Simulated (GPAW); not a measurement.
Entries from a set of simulations; values are calculated unless marked as measured.

```cif
data_liw4
_symmetry_space_group_name_H-M 'P 1'
_symmetry_Int_Tables_number 1
_cell_length_a 2.7366
_cell_length_b 2.7366
_cell_length_c 25.3064
_cell_angle_alpha 90.000
_cell_angle_beta 90.000
_cell_angle_gamma 70.529
_cell_volume 178.69
loop_
_atom_site_label
_atom_site_type_symbol
_atom_site_fract_x
_atom_site_fract_y
_atom_site_fract_z
_atom_site_occupancy
W1 W 0.00000 0.00000 0.31613 1
W2 W 0.50000 0.50000 0.40442 1
W3 W 0.00000 0.00000 0.49378 1
W4 W 0.50000 0.50000 0.58177 1
Li5 Li 0.00000 0.00000 0.67011 1
_calc_subject 'Li/W(110): work function by functional and basis'
_calc_method 'GPAW, PAW setups; slab in vacuum (and 2 further levels or steps)'
_calc_program 'GPAW 26.7.0'
_calc_settings_of_one_run 'mode pw, cutoff 400 eV, PBE, k mesh (12, 12), fermi-dirac smearing, smearing width 0.1 eV, nbands 300, dipole on, probe 5.8 Å'
_calc_cost '10 runs, 3.8 h in all on 1 thread of Arm Neoverse V1, shared host (the runs of this entry)'
_calc_notes 'The in-plane lattice was kept as typed, which isn’t the functional’s own and leaves some strain; spin-orbit coupling and temperature are left out.'
_calc_work_function_upper_and_lower_face '3.253 and 4.886 eV'
_calc_dipole_along_the_normal '0.0638 e Å'
```

```cif
data_liau5
_symmetry_space_group_name_H-M 'P 1'
_symmetry_Int_Tables_number 1
_cell_length_a 4.0800
_cell_length_b 2.8850
_cell_length_c 26.5420
_cell_angle_alpha 90.000
_cell_angle_beta 90.000
_cell_angle_gamma 90.000
_cell_volume 312.42
loop_
_atom_site_label
_atom_site_type_symbol
_atom_site_fract_x
_atom_site_fract_y
_atom_site_fract_z
_atom_site_occupancy
Au1 Au 0.00000 0.00000 0.33909 1
Au2 Au 0.50000 0.50000 0.39343 1
Au3 Au 0.00000 0.00000 0.44778 1
Au4 Au 0.50000 0.50000 0.50755 1
Au5 Au 0.00000 0.00000 0.56274 1
Li6 Li 0.00000 0.00000 0.65393 1
_calc_subject 'Work function of Li/Au(110) at several levels'
_calc_method 'GPAW, PAW setups; slab in vacuum (and 2 further levels or steps)'
_calc_program 'GPAW 26.7.0'
_calc_settings_of_one_run 'mode pw, cutoff 400 eV, PBE, k mesh (8, 11), fermi-dirac smearing, smearing width 0.1 eV, nbands 300, dipole on, probe 6.8 Å'
_calc_cost '9 runs, 2.9 h in all on 1 thread of Arm Neoverse V1, shared host (the runs of this entry)'
_calc_notes 'The in-plane lattice was kept as typed, which isn’t the functional’s own and leaves some strain; spin-orbit coupling and temperature are left out.'
_calc_work_function_upper_and_lower_face '3.277 and 4.903 eV'
_calc_dipole_along_the_normal '0.105 e Å'
```

[Logs are printed without paths, hosts, clocks, repeated set-up lines and the standing remarks that a program may print on its own settings, such as how far it seeks lower states.]

[Hosts, paths, dates, database ids (printed as entryN), source tags and the programs' standing remarks are cut or masked in the printed files.]
